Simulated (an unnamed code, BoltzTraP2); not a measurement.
# Carriers in CsRbCl2 (invented, alpha-NaFeO2 type)

How do electrons and holes move in CsRbCl2 (invented, alpha-NaFeO2 type)? Find the band edges, their curvature and the transport coefficients against doping.

Main program and level: unnamed code; DFT PBE, scalar-relativistic, plane waves, PAW.

## Step 1: Starting point

It takes space group R-3m (No. 166, trigonal). The conventional cell has a = 4.815 Å, b = 4.815 Å, c = 23.591 Å, α = 90.00°, β = 90.00°, γ = 120.00°. Nearest to Rb lie 6 Cl at 3.40 to 3.41 Å. Nearest to Cs lie 6 Cl at 3.40 to 3.41 Å. Cl has 3 Rb at 3.40 to 3.41 Å and 3 Cs at 3.40 to 3.41 Å nearest. Farther neighbours and most contacts between anions are not listed.

## Step 2: A first look on a coarse mesh

A coarse mesh with broad smearing shows cheaply whether there is a gap and how far the cell is from rest. The later settings follow from it.

input.yaml

```yaml
crystal:
  lattice:
    - [2.407699, 1.390085, 7.863511]
    - [-2.407699, 1.390085, 7.863511]
    - [0.0, -2.780171, 7.863511]
  atoms:
    - { symbol: Rb, position: [1.0, 0.0, 0.0] }
    - { symbol: Cs, position: [0.5, 0.5, 0.5] }
    - { symbol: Cl, position: [0.25, 0.25, 0.25] }
    - { symbol: Cl, position: [0.75, 0.75, 0.75] }
kpoints:
  mp_grid: { grid: [6, 6, 6] }
hamiltonian:
  xc: pbe
scf:
  occupations: { method: gaussian, width: 0.1 }
output:
  forces: true
  stress: true
  eigenvalues: true
```

The run is started by

```sh
$ dft run input.yaml --threads 2 --pin off --max-ram 5120MiB --backend cpu --events-out ev --progress --plain --runs-dir out
```

Numbers of over 12 decimals in the logs are rounded to 6 here.

What it wrote:

```text
basis.fft_grid_basis auto: the FFT boxes are laid along the combinations [[1, 0, -1], [0, 1, -1], [0, 0, 1]] of the cell's own vectors, 4.815, 4.815 and 8.341 Å long. The dense box has 36×36×60 points. Along the cell's own vectors, as sized, it would have 60×60×60, 2.78 times as many. Of the 12 symmetry operations that the crystal satisfies within crystal.symmetry.tolerance (time reversal apart; of a slab, those that [...]
Engine: dft, x86_64-unknown-linux-gnu
Pseudopotentials: kind: paw
Pseudopotential: Rb, paw, valence charge 9, recommended cutoff 420 eV (normal), Rb.paw
Pseudopotential: Cs, paw, valence charge 9, recommended cutoff 420 eV (normal), Cs.paw
Pseudopotential: Cl, paw, valence charge 7, recommended cutoff 420 eV (normal), Cl.paw
Functional definition: PBE
  parameter kappa = 0.804
  parameter beta = 0.066725
  exchange = pbe_x(kappa = kappa, mu = beta*pi^2/3)
  correlation = pbe_c(beta = beta)
Crystal: 4 atoms, lattice volume = 157.911 Å³
Basis set: ecut = 420 eV, 3009 PW (Γ), FFT grids on a1−a3, a2−a3, a3, exchange–correlation on 72×72×120 points (8 copies of the dense FFT grid, shifted against one another)
Bands: 20, of which v1, the nominal top of the filled ones, is band 16 counted from 1 (15 counted from 0)
Symmetry: 12 space group operations
Space group: R-3m (ITA 166), of the structure as read, at distance tolerance 5.4e-5 Å
k-points: 32 of 216
Non-local potential: Rb, projectors of the file, l = 0: 3, l = 1: 2, l = 2: 2
Non-local potential: Cs, projectors of the file, l = 0: 3, l = 1: 2, l = 2: 2, l = 3: 2
Non-local potential: Cl, projectors of the file, l = 0: 2, l = 1: 2, l = 2: 2
PAW form: soft (Blöchl's): semilocal exchange-correlation on the pseudo side does not see the compensation charge
PAW one-centre angular grid: Rb, 110 points (default); XC on 64 Gauss nodes
PAW one-centre angular grid: Cs, 194 points (default); XC on 64 Gauss nodes
PAW one-centre angular grid: Cl, 110 points (default); XC on 64 Gauss nodes
Initial density: superposition of atomic densities (neutral atoms: chi_scale 0, normalization atom), corrected by the library's trained network
Initial wavefunctions: pseudopotential atomic-orbital guess
Functional: x = pbe(κ = 0.804, μ = 0.219515), c = pbe(β = 0.066725)
SCF iter   1: F=—  HF=-11104.939382 eV  |F-HF|=—  |Δ(HF+E_count)|=         —  Δρ=2.02e-4  dr2=1.06e-4  ethr=1.77e-3  ⟨swp⟩=9.5  Hψ=3722  notcnv=0
preconditioner: auto → Resta (q_TF=auto, 2.091 Å⁻¹)  ε∞=2.7  [insulator: Δε(μ)=4.938 eV  Ē_g=11.824 eV  σ=0.100 eV  W_gap=1.00  n_scr=28 (ndim 8)  ℏωp=15.6 eV  f_vac=0.108  D(μ)=0.00/eV (n_scr^D=0)  ε∞_Penn≈2.7]
SCF iter   2: F=—  HF=-11104.939690 eV  |F-HF|=—  |Δ(HF+E_count)|=   3.09e-4  Δρ=1.23e-4  dr2=1.84e-5  ethr=3.32e-7  ⟨swp⟩=3.0  Hψ=1825  notcnv=0
SCF iter   3: F=—  HF=-11104.939746 eV  |F-HF|=—  |Δ(HF+E_count)|=   5.51e-5  Δρ=6.08e-5  dr2=5.96e-6  ethr=5.76e-8  ⟨swp⟩=2.4  Hψ=1035  notcnv=0
SCF iter   4: F=—  HF=-11104.939782 eV  |F-HF|=—  |Δ(HF+E_count)|=   3.67e-5  Δρ=1.51e-5  dr2=4.75e-7  ethr=1.86e-8  ⟨swp⟩=2.0  Hψ=1090  notcnv=0
iter 5 did not close the SCF: its close was put off for the readings that it lacked (scf_convergence_deferred on its scf_iter line)
SCF iter   5: F=-11104.939782 eV  HF=-11104.939782 eV  |F-HF|=2.08e-8  |Δ(HF+E_count)|=   2.38e-7  Δρ=4.40e-6  dr2=2.44e-8  ethr=1.48e-9  ⟨swp⟩=2.0  Hψ=847  notcnv=0
SCF iter   6: F=-11104.939782 eV  HF=-11104.939782 eV  |F-HF|=4.18e-10  |Δ(HF+E_count)|=   3.02e-8  Δρ=6.79e-7  dr2=1.38e-9  ethr=7.61e-11  ⟨swp⟩=3.9  Hψ=3134  notcnv=0
SCF 1 converged in 6 iterations: F = -11104.939782 eV  dr2 = 1.38e-9
  greatest PAW one-centre occupation: 0.973 electrons in one spin orbital (limit 2), on the Rb atom at site 0 (counted from 0), in its partial waves of l = 0
SCF converged after 6 iterations
Free energy (F): -11104.939782 eV
Harris-Foulkes:  -11104.939782 eV  (|F-HF|=4.18e-10)
Internal energy: -11104.939782 eV  (E = F + TS)
E sigma→0 (E₀):  -11104.939782 eV
Fermi energy:    3.505545 eV
--- Per-component energies (eV) ---
  E_band       = -186.393381
  E_kinetic    = 659.349873
  E_local      = -1353.839772  (includes V_loc(G=0)·N_el)
  E_nonlocal   = 260.070437
  E_hartree    = 404.902972
  E_xc         = -521.454177
  E_vxc        = -510.318447  (∫ρ·V_xc dr)
  E_paw        = -9003.336009  (= ΣΔE_a)
  E_vpaw       = -51.461451  (= ΣTr[D̂ρ^β])
  E_aug_tail   = 0.000176  (compensation charges beyond the density's cutoff)
  E_ewald      = -1550.633283
  E_smearing   = -0.000000  (= −TS)
  E_closure    = 0.000000  (closes the sum)
  Σ components = -11104.939782   (vs F -11104.939782, Δ=0.00e0)
--- Forces (eV/Å), atoms counted from 1 ---
  atom   1  Rb     0.00000000     0.00000000    -0.00000000
  atom   2  Cs     0.00000000     0.00000000     0.00000000
  atom   3  Cl     0.00000000    -0.00000001     0.27935127
  atom   4  Cl     0.00000000     0.00000001    -0.27935127
  max |Σ_I F_I| component: 5.55e-17 eV/Å
--- Stress (GPa, compression-positive) ---
        0.623724       0.000000       0.000000
        0.000000       0.623724       0.000000
        0.000000       0.000000       0.618678
  P = ⅓ Tr σ = 0.6220 GPa (6.220 kbar)
--- Band table (eV; the first three rows and the last of 32) ---
  k-point 0: bands = [... 12 lower, 0.6950, 1.0343, 1.0375, 1.0375, 5.9720, 8.2367, 8.4859, 8.4859]
  k-point 1: bands = [... 12 lower, 0.7580, 0.8316, 0.9933, 1.0081, 6.4825, 8.0651, 8.4227, 8.6528]
  k-point 2: bands = [... 12 lower, 0.7592, 0.8929, 0.9531, 0.9589, 7.5104, 7.6325, 8.2513, 8.8912]
  k-point 31: bands = [... 12 lower, 0.8174, 0.8174, 0.9033, 0.9033, 7.0742, 7.2946, 8.0804, 8.6390]
```

It took 4.2 s on 2 threads of Intel Xeon Platinum 8488C (Sapphire Rapids), shared host; peak memory 0.51 GiB.

This step gave:

```
free energy                         : -11104.9398 eV
pressure                            : 0.6220 GPa
energy per atom                     : -2776.2349 eV
volume per atom                     : 39.48 Å³
VBM k                               : 0, 0, 0
CBM k                               : 0, 0, 0
gap on the ground-state mesh        : 4.935 eV
direct gap on the ground-state mesh : 4.935 eV
```

Force by atom:

```csv
atom,x (eV/Å),y (eV/Å),z (eV/Å),size
Rb1,0.000,0.000,0.000,0.000
Cs2,0.000,0.000,0.000,0.000
Cl3,0.000,0.000,0.279,0.279
Cl4,0.000,0.000,-0.279,0.279
```

The cell starts near rest (0.6 GPa), and the mesh shows a gap of 4.93 eV.

## Step 3: Relaxation

Gaps and masses hang on the geometry, which is therefore relaxed at this level first.

input.yaml, the sections that differ from step 2:

```yaml
scf:
  occupations: { method: gaussian, width: 0.02 }
output:
  forces: true
  stress: true
  eigenvalues: true
  write_density: true
  write_potential: true
  elf: true
  volumetric_format: npy
relax:
  adjacent_minimum: "off"
  f_tol: 0.005
  max_steps: 80
  cell: { stress_tol: 0.05 }
# crystal, kpoints, hamiltonian: as in step 2
```

What it wrote:

```text
[...]
Crystal: 4 atoms, lattice volume = 157.911 Å³
Basis set: ecut = 420 eV, 3009 PW (Γ), FFT grids on a1−a2, a2, −a2+a3, exchange–correlation on 72×120×72 points (8 copies of the dense FFT grid, shifted against one another)
Bands: 20, of which v1, the nominal top of the filled ones, is band 16 counted from 1 (15 counted from 0)
Symmetry: 12 space group operations
[...]
k-points: 32 of 216
[...]
SCF iter   1: F=—  HF=-11104.939331 eV  |F-HF|=—  |Δ(HF+E_count)|=         —  Δρ=2.02e-4  dr2=1.02e-4  ethr=1.77e-3  ⟨swp⟩=10.7  Hψ=3994  notcnv=0
[...]
SCF iter   6: F=-11104.939782 eV  HF=-11104.939782 eV  |F-HF|=5.66e-10  |Δ(HF+E_count)|=   3.12e-8  Δρ=6.80e-7  dr2=1.39e-9  ethr=7.19e-11  ⟨swp⟩=7.1  Hψ=4586  notcnv=0
SCF 1 converged in 6 iterations: F = -11104.939782 eV  dr2 = 1.39e-9
[...]
relax step   1: F+E_penalty+E_count = -11104.93978248 eV  Δ(F+E_penalty+E_count) = +0.000e0 eV  max|allowed force component| = 2.794e-1 eV/Å  Δτ_max = 0.0000 Å  P = +0.622 GPa  Ω = 157.911 Å³  (6 SCF iters, dr2 threshold 1.00e-7 eV, accepted)
Crystal: 4 atoms, lattice volume = 161.301 Å³
Basis set: ecut = 420 eV, 3159 PW (Γ), FFT grids on a1−a2, a2, −a2+a3, exchange–correlation on 72×120×72 points (8 copies of the dense FFT grid, shifted against one another)
[...]
iter 1 solved again at ethr=4.81e-5 eV; its pass at ethr=3.10e-3 eV (dr2=1.54e-2 eV) is discarded
[...]
SCF iter   5: F=-11104.977508 eV  HF=-11104.977508 eV  |F-HF|=2.24e-7  |Δ(HF+E_count)|=   3.68e-6  Δρ=6.62e-6  dr2=1.08e-7  ethr=1.25e-9  ⟨swp⟩=13.0  Hψ=5919  notcnv=0
SCF 2 converged in 5 iterations: F = -11104.977508 eV  dr2 = 1.08e-7
relax step   2: F+E_penalty+E_count = -11104.97750828 eV  Δ(F+E_penalty+E_count) = -3.773e-2 eV  max|allowed force component| = 4.476e-2 eV/Å  Δτ_max = 0.0917 Å  P = +0.186 GPa  Ω = 161.301 Å³  energy of the carried Pulay correction = -1.057e-5 eV  (5 SCF iters, dr2 threshold 4.00e-7 eV, accepted)
Crystal: 4 atoms, lattice volume = 162.627 Å³
Basis set: ecut = 420 eV, 3189 PW (Γ), FFT grids on a1−a2, a2, −a2+a3, exchange–correlation on 72×120×72 points (8 copies of the dense FFT grid, shifted against one another)
[...]
SCF iter   5: F=-11104.979348 eV  HF=-11104.979348 eV  |F-HF|=2.06e-8  |Δ(HF+E_count)|=   2.78e-7  Δρ=3.10e-6  dr2=1.54e-8  ethr=3.91e-10  ⟨swp⟩=11.0  Hψ=5417  notcnv=0
SCF 3 converged in 5 iterations: F = -11104.979348 eV  dr2 = 1.54e-8
relax step   3: F+E_penalty+E_count = -11104.97934820 eV  Δ(F+E_penalty+E_count) = -1.840e-3 eV  max|allowed force component| = 1.804e-3 eV/Å  Δτ_max = 0.0187 Å  P = +0.059 GPa  Ω = 162.627 Å³  energy of the carried Pulay correction = -1.464e-5 eV  (5 SCF iters, dr2 threshold 1.25e-7 eV, accepted)
[...]
relax step   4: F+E_penalty+E_count = -11104.97946829 eV  Δ(F+E_penalty+E_count) = -1.201e-4 eV  max|allowed force component| = 4.268e-3 eV/Å  Δτ_max = 0.0006 Å  P = +0.020 GPa  Ω = 163.107 Å³  energy of the carried Pulay correction = -1.611e-5 eV  (4 SCF iters, dr2 threshold 1.28e-8 eV, accepted)
[...]
SCF iter   1: F=—  HF=-11104.979482 eV  |F-HF|=—  |Δ(HF+E_count)|=         —  Δρ=1.21e-5  dr2=2.70e-8  ethr=2.69e-6  ⟨swp⟩=3.2  Hψ=5559  notcnv=0
eigensolver tolerance schedule: the retry pair's looser diagonalisation over-reported the residual by 31848.47 of it (diagonalisation noise at an unbounded share of the residual, at the tolerance the schedule requests for it); recorded, not acted on — ethr = c·dr2/N_el stays at c = 1.0e-1
[...]
SCF iter   2: F=—  HF=-11104.979487 eV  |F-HF|=—  |Δ(HF+E_count)|=   4.93e-6  Δρ=6.64e-6  dr2=2.39e-8  ethr=8.44e-11  ⟨swp⟩=3.8  Hψ=1961  notcnv=0
[...]
SCF iter   6: F=-11104.979490 eV  HF=-11104.979490 eV  |F-HF|=9.09e-12  |Δ(HF+E_count)|=  5.82e-11  Δρ=5.07e-8  dr2=4.44e-12  ethr=1.00e-12  ⟨swp⟩=6.1  Hψ=3174  notcnv=0
SCF 5 converged in 6 iterations: F = -11104.979490 eV  dr2 = 4.44e-12
relax step   5: F+E_penalty+E_count = -11104.97948983 eV  Δ(F+E_penalty+E_count) = -2.153e-5 eV  max|allowed force component| = 4.262e-3 eV/Å  Δτ_max = 0.0000 Å  P = +0.020 GPa  Ω = 163.107 Å³  stress off target by 2.70e-2 GPa  SCF on the basis re-selected at this cell (its energy is not comparable with the rows above)  (6 SCF iters)
basis re-selected at this cell: Δ(F+E_penalty+E_count) = -2.153e-5 eV, ΔP = +0.000 GPa vs the last step (what re-selecting the basis moved, of the pressure what is left beyond the Pulay correction that the steps carried, after the strain that the cell walked since its last selection, with what the two solves' SCF thresholds leave and, on support functions, any second-order correction that the steps lacked; it is no m [...]
SCF converged after 6 iterations
Free energy (F): -11104.979490 eV
[...]
Internal energy: -11104.979490 eV  (E = F + TS)
E sigma→0 (E₀):  -11104.979490 eV
Fermi energy:    3.266249 eV
[...]
--- Forces (eV/Å), atoms counted from 1 ---
  atom   1  Rb     0.00000000    -0.00000000     0.00000000
  atom   2  Cs     0.00000000     0.00000000    -0.00000000
  atom   3  Cl     0.00000000     0.00000000    -0.00426175
  atom   4  Cl    -0.00000000    -0.00000000     0.00426175
  max |Σ_I F_I| component: 8.67e-19 eV/Å
--- Stress (GPa, compression-positive) ---
        0.016561       0.000000      -0.000000
        0.000000       0.016561      -0.000000
       -0.000000      -0.000000       0.027040
  P = ⅓ Tr σ = 0.0201 GPa (0.201 kbar)
--- Band table (eV; the first three rows and the last of 32) ---
  k-point 0: bands = [... 12 lower, 0.5364, 0.8393, 0.8393, 0.8529, 5.6796, 7.6805, 8.1980, 8.1980]
  k-point 1: bands = [... 12 lower, 0.6090, 0.6223, 0.8035, 0.8073, 6.1839, 7.6709, 8.0104, 8.4364]
  k-point 2: bands = [... 12 lower, 0.5968, 0.6759, 0.7448, 0.7449, 7.1960, 7.2872, 8.1051, 8.5674]
  k-point 31: bands = [... 12 lower, 0.6784, 0.6784, 0.6873, 0.6873, 6.7582, 6.9073, 7.6621, 8.5457]
--- Relaxed structure (4 steps of the walk, 4 accepted, 1 SCFs on fresh bases) ---
  F+E_penalty+E_count = -11104.97948983 eV   max|allowed force component| = 4.262e-3 eV/Å   (the final SCF, on the basis selected at the relaxed cell)
  cell:  # Å, volume = 163.1065 Å³
    - [2.432081, 1.404162, 7.960213]
    - [-2.432081, 1.404162, 7.960213]
    - [0, -2.808325, 7.960213]
  atoms:
    - { symbol: Rb, position: [1.000000, 0.0, 5.551115123125783e-17] }
    - { symbol: Cs, position: [0.500000, 0.500000, 0.500000] }
    - { symbol: Cl, position: [0.254703, 0.254703, 0.254703] }
    - { symbol: Cl, position: [0.745297, 0.745297, 0.745297] }
```

Wall time 19 s (2 threads); peak memory 0.54 GiB.

Step by step:

```csv
step,energy less that of the first step (eV),largest force component (eV/Å),pressure (GPa),volume (Å³)
1,0.0000,0.2794,0.62,157.91
2,-0.0377,0.0448,0.19,161.30
3,-0.0396,0.0018,0.06,162.63
4,-0.0397,0.0043,0.02,163.11
5*,-0.0397,0.0043,0.02,163.11
```

Relaxation steps marked * repeat the geometry before them on a plane-wave basis chosen anew for their cell, so energy and pressure can jump there.

Forces are held to the 12 operations that the run works with; a distortion that breaks them can't arise in this run.

```csv
"conventional cell, symmetrised",before,after,change
a (Å),4.815,4.864,+1.0 %
b (Å),4.815,4.864,+1.0 %
c (Å),23.591,23.881,+1.2 %
volume (Å³/atom),39.48,40.78,+3.3 %
```

The atoms that moved most (Å, as changes of fractional coordinates times the final cell):

```csv
atom,dx,dy,dz,length
Cl4,0.000,0.000,-0.112,0.112
Cl3,0.000,0.000,0.112,0.112
```

The relaxed structure:

```cif
data_structure
_symmetry_space_group_name_H-M 'P 1'
_symmetry_Int_Tables_number 1
_cell_length_a 8.4411
_cell_length_b 8.4411
_cell_length_c 8.4411
_cell_angle_alpha 33.491
_cell_angle_beta 33.491
_cell_angle_gamma 33.491
_cell_volume 163.11
loop_
_atom_site_label
_atom_site_type_symbol
_atom_site_fract_x
_atom_site_fract_y
_atom_site_fract_z
_atom_site_occupancy
Rb1 Rb 0.00000 0.00000 0.00000 1
Cs2 Cs 0.50000 0.50000 0.50000 1
Cl3 Cl 0.25470 0.25470 0.25470 1
Cl4 Cl 0.74530 0.74530 0.74530 1
```

This step gave:

```yaml
free_energy: -11104.9795 eV
pressure: 0.02005 GPa
energy_per_atom: -2776.2449 eV
volume_per_atom: 40.78 Å³
gap_on_the_ground_state_mesh: 4.827 eV
direct_gap_on_the_ground_state_mesh: 4.827 eV
```

Valence density in the ac plane of the conventional cell at fractional y = 0.000, with atoms of Rb and Cs and Cl within 0.2 Å of it. It is the smooth field of the valence electrons, not physical close to the nuclei.

Values in e/Å³, 24 rows by 14 columns, each cell a mean:
```
1.5 1.4 0.7 0.2 0.1 0.0 0.0 0.0 0.0 0.0 0.1 0.4 1.1 1.5
0.1 0.1 0.0 0.0 0.0 0.1 0.1 0.1 0.1 0.1 0.0 0.0 0.1 0.1
0.0 0.0 0.0 0.0 0.0 0.1 0.1 0.1 0.1 0.0 0.0 0.0 0.0 0.0
0.0 0.0 0.0 0.0 0.0 0.1 0.1 0.1 0.1 0.1 0.0 0.0 0.0 0.0
0.1 0.1 0.1 0.0 0.0 0.1 0.1 0.1 0.1 0.1 0.0 0.1 0.1 0.1
1.1 1.2 0.7 0.2 0.1 0.0 0.0 0.0 0.0 0.0 0.1 0.4 1.0 1.2
1.1 1.3 0.7 0.2 0.1 0.0 0.0 0.0 0.0 0.0 0.1 0.5 1.1 1.2
0.2 0.1 0.1 0.0 0.0 0.0 0.1 0.1 0.1 0.0 0.0 0.1 0.1 0.2
0.0 0.0 0.0 0.0 0.0 0.0 0.1 0.1 0.1 0.0 0.0 0.0 0.0 0.0
0.0 0.0 0.0 0.0 0.0 0.1 0.1 0.1 0.1 0.1 0.0 0.0 0.0 0.0
0.3 0.2 0.1 0.1 0.0 0.1 0.1 0.1 0.1 0.0 0.0 0.1 0.2 0.2
0.6 0.9 0.8 0.4 0.1 0.0 0.0 0.0 0.0 0.1 0.2 0.6 1.0 0.8
0.8 0.9 0.7 0.3 0.1 0.0 0.0 0.0 0.0 0.1 0.2 0.5 0.9 0.8
0.1 0.1 0.1 0.0 0.0 0.1 0.1 0.1 0.1 0.0 0.0 0.1 0.1 0.1
0.0 0.0 0.0 0.0 0.0 0.1 0.1 0.1 0.1 0.0 0.0 0.0 0.0 0.0
0.0 0.0 0.0 0.0 0.0 0.0 0.1 0.1 0.1 0.0 0.0 0.0 0.0 0.0
0.3 0.2 0.1 0.1 0.0 0.0 0.1 0.1 0.0 0.0 0.0 0.1 0.2 0.3
1.0 1.4 0.9 0.3 0.1 0.0 0.0 0.0 0.0 0.1 0.2 0.5 1.3 1.3
1.1 1.0 0.5 0.2 0.1 0.0 0.0 0.0 0.0 0.0 0.1 0.3 0.8 1.1
0.1 0.1 0.0 0.0 0.0 0.1 0.1 0.1 0.1 0.1 0.0 0.0 0.1 0.1
0.0 0.0 0.0 0.0 0.0 0.1 0.1 0.1 0.1 0.1 0.0 0.0 0.0 0.0
0.0 0.0 0.0 0.0 0.0 0.1 0.1 0.1 0.1 0.0 0.0 0.0 0.0 0.0
0.2 0.1 0.1 0.0 0.0 0.1 0.1 0.1 0.1 0.0 0.0 0.1 0.1 0.2
1.6 1.6 0.9 0.3 0.1 0.0 0.0 0.0 0.0 0.0 0.1 0.5 1.4 1.7
```
Columns run along a (4.9 Å), rows up along c (23.9 Å), edges of the conventional cell, whose origin can differ from the input's. Atoms in or near the plane, at fractional coordinates: Rb at (0.00, 0.00), Cs at (0.00, 0.50), Cl at (0.00, 0.25), Cl at (0.00, 0.75).

ELF in the ac plane of the conventional cell at fractional y = 0.000, with atoms of Rb and Cs and Cl within 0.2 Å of it. It is the smooth field of the valence electrons, not physical close to the nuclei.

Ten even steps from '0' (0.00) to '9' (0.85), each cell a mean:
```
79851011103798
32102466531012
00001222210000
00001344320000
54211355420145
89973000025898
89984100026998
65310122100246
00000011000000
00002455431000
65311245311246
47984000027995
68973000015997
54211356420134
00002334321000
00000011100000
77520012101367
79985100037998
89863000014899
43101366520124
00001233210000
00001233321000
43101466521134
68961001003897
```
Columns run along a (4.9 Å), rows up along c (23.9 Å), edges of the conventional cell, whose origin can differ from the input's. Atoms in or near the plane, at fractional coordinates: Rb at (0.00, 0.00), Cs at (0.00, 0.50), Cl at (0.00, 0.25), Cl at (0.00, 0.75).

Electrostatic potential energy in the ac plane of the conventional cell at fractional y = 0.000, with atoms of Rb and Cs and Cl within 0.2 Å of it. With pseudopotentials it is smooth inside the atoms' cores, unlike the true potential.

Ten even steps from '_' (-36 eV) to '@' (7 eV), each cell a mean:
```
..::++%%@@@@@@@@@@@@@@##--..
@@@@@@@@@@@@@@@@@@@@@@@@@@@@
@@@@@@@@@@@@@@@@@@@@@@@@@@@@
@@@@@@@@@@@@@@%%@@@@@@@@@@@@
@@@@@@@@@@@@@@@@@@@@@@@@@@@@
..--##@@@@@@@@@@@@@@@@%%++::
..--##@@@@@@@@@@@@@@@@%%==..
@@@@@@@@@@@@@@@@@@@@@@@@@@@@
@@@@@@@@@@@@@@@@@@@@@@@@@@@@
@@@@@@@@@@@@@@@@@@@@@@@@@@@@
##%%@@@@@@@@@@@@@@@@@@@@%%%%
----==##@@@@@@@@@@@@%%++----
--==++##@@@@@@@@@@@@%%**==--
%%@@@@@@@@@@@@@@@@@@@@@@@@%%
@@@@@@@@@@@@@@@@@@@@@@@@@@@@
@@@@@@@@@@@@@@@@@@@@@@@@@@@@
@@@@@@@@@@@@@@@@@@@@@@@@@@@@
__..**@@@@@@@@@@@@@@@@%%--__
--++%%@@@@@@@@@@@@@@@@@@**==
@@@@@@@@@@@@%%%%@@@@@@@@@@@@
@@@@@@@@@@@@@@@@@@@@@@@@@@@@
@@@@@@@@@@@@@@@@@@@@@@@@@@@@
%%%%@@@@@@@@@@@@@@@@@@@@@@%%
__..==%%@@@@@@@@@@@@%%**::__
```
Columns run along a (4.9 Å; values clipped at the 3rd and 97th percentile), rows up along c (23.9 Å), edges of the conventional cell, whose origin can differ from the input's. Atoms in or near the plane, at fractional coordinates: Rb at (0.00, 0.00), Cs at (0.00, 0.50), Cl at (0.00, 0.25), Cl at (0.00, 0.75).

[end of part 1 of 3]

[Launcher and loader lines and one remark on files are left out of these logs.]

[Logs are printed without paths, hosts, clocks, repeated set-up lines and the standing remarks that a program may print on its own settings, such as how far it seeks lower states.]

[Hosts, paths, dates, database ids (printed as entryN), source tags and the programs' standing remarks are cut or masked in the printed files.]
